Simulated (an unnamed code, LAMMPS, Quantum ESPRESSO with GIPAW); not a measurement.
# A simulated 11B 3Q-MAS spectrum of B16K2O25

The model is a borate glass of 43 atoms, B16K2O25, relaxed by DFT; shifts by GIPAW (PBE, against BF3·OEt2), field gradients by PAW. The triple-quantum MAS spectrum is simulated at 9.4 T (128.4 MHz, spin 3/2), sheared, with both axes in ppm so that δ_F1 = δ_iso − (10/17) δ_QIS and the centre of gravity δ_F2 = δ_iso + δ_QIS.

```
ridge  atoms  δ_F1 (ppm)  δ_F2 (ppm)
    1      1       22.38        6.66
    2      1       21.36        3.75
    3      1       21.34        4.98
    4      1       20.53        6.56
    5      1       20.09        4.49
    6      1       19.68        4.95
    7      1       18.87        1.88
    8      1       17.92        5.33
    9      1       17.64        4.05
   10      1       17.56        2.24
   11      1       17.38        3.76
   12      1       16.65        3.23
   13      1       16.17        4.69
   14      1       14.41        2.39
   15      1       -0.73       -1.08
   16      1       -1.80       -2.07
```

Q: What are the isotropic shift and the quadrupolar product behind each ridge?

δ_iso = (17 δ_F1 + 10 δ_F2) / 27 and δ_QIS = (17/27)(δ_F2 − δ_F1) = −25000 (P_Q/ν0)² ppm, with P_Q = |C_Q| (1 + η²/3)^½.

```
ridge  δ_iso (ppm)  P_Q (MHz)  surroundings in the model  mean bond (Å)  bridge angle (°)
    1         16.6       2.55                       B[3]          1.387               125
    2         14.8       2.70                       B[3]          1.376               135
    3         15.3       2.61                       B[3]          1.381               129
    4         15.4       2.41                       B[3]          1.374               128
    5         14.3       2.55                       B[3]          1.380               133
    6         14.2       2.47                       B[3]          1.376               130
    7         12.6       2.66                       B[3]          1.376               135
    8         13.3       2.29                       B[3]          1.378               132
    9         12.6       2.38                       B[3]          1.376               127
   10         11.9       2.52                       B[3]          1.377               138
   11         12.3       2.38                       B[3]          1.379               132
   12         11.7       2.36                       B[3]          1.378               136
   13         11.9       2.18                       B[3]          1.374               130
   14         10.0       2.24                       B[3]          1.375               141
   15         -0.9       0.38                       B[4]          1.480               129
   16         -1.9       0.34                       B[4]          1.480               131
```

The last columns come from the model and can't be read from the spectrum alone. By surroundings the 11B shifts are B[3]: 10.0 to 16.6; B[4]: -1.9 to -0.9 ppm. The shares of structural units belong to this one small cell, cooled at 100 K/ps, and are not those of a real glass; strain and the lack of motion tend to raise C_Q of tetrahedral and modifier sites. The response used a single k-point, (¼, ¼, ¼). In tests on three oxide cells of about 25 atoms that left errors of 1 to 3.5 ppm on Si and Al, under 1 ppm on B, Li and H and 5 to 12 ppm on O (r.m.s., against a shifted 2×2×2 mesh); other nuclei were not tested. Spans missed by up to 10 ppm on Si and Al and by tens of ppm on O, so none are given for anions. The reference line of 11B has a scatter of 0.18 ppm.

Measured cost of this study's runs, whether or not they are used above (PBE, K2B16O25, 43 atoms), on shared hosts:

| program | run | k-mesh | cutoff | hardware | wall time |
| --- | --- | --- | --- | --- | --- |
| unnamed code | SCF and fields at the nuclei | 2×2×2 | 420 eV | 8 threads of Arm Neoverse N1 | 21 s |

Each time is that of one step. Some steps read the files of earlier runs, which need not all be listed here.

[Logs are printed without paths, hosts, clocks, repeated set-up lines and the standing remarks that a program may print on its own settings, such as how far it seeks lower states.]

[Hosts, paths, dates, database ids (printed as entryN), source tags and the programs' standing remarks are cut or masked in the printed files.]

[Where a shifted k mesh is named, it is that of the shielding runs; field gradients and relaxations by the unnamed code can have run on the unshifted mesh.]

[This study's Quantum ESPRESSO runs used a patched development version (8.0dev).]
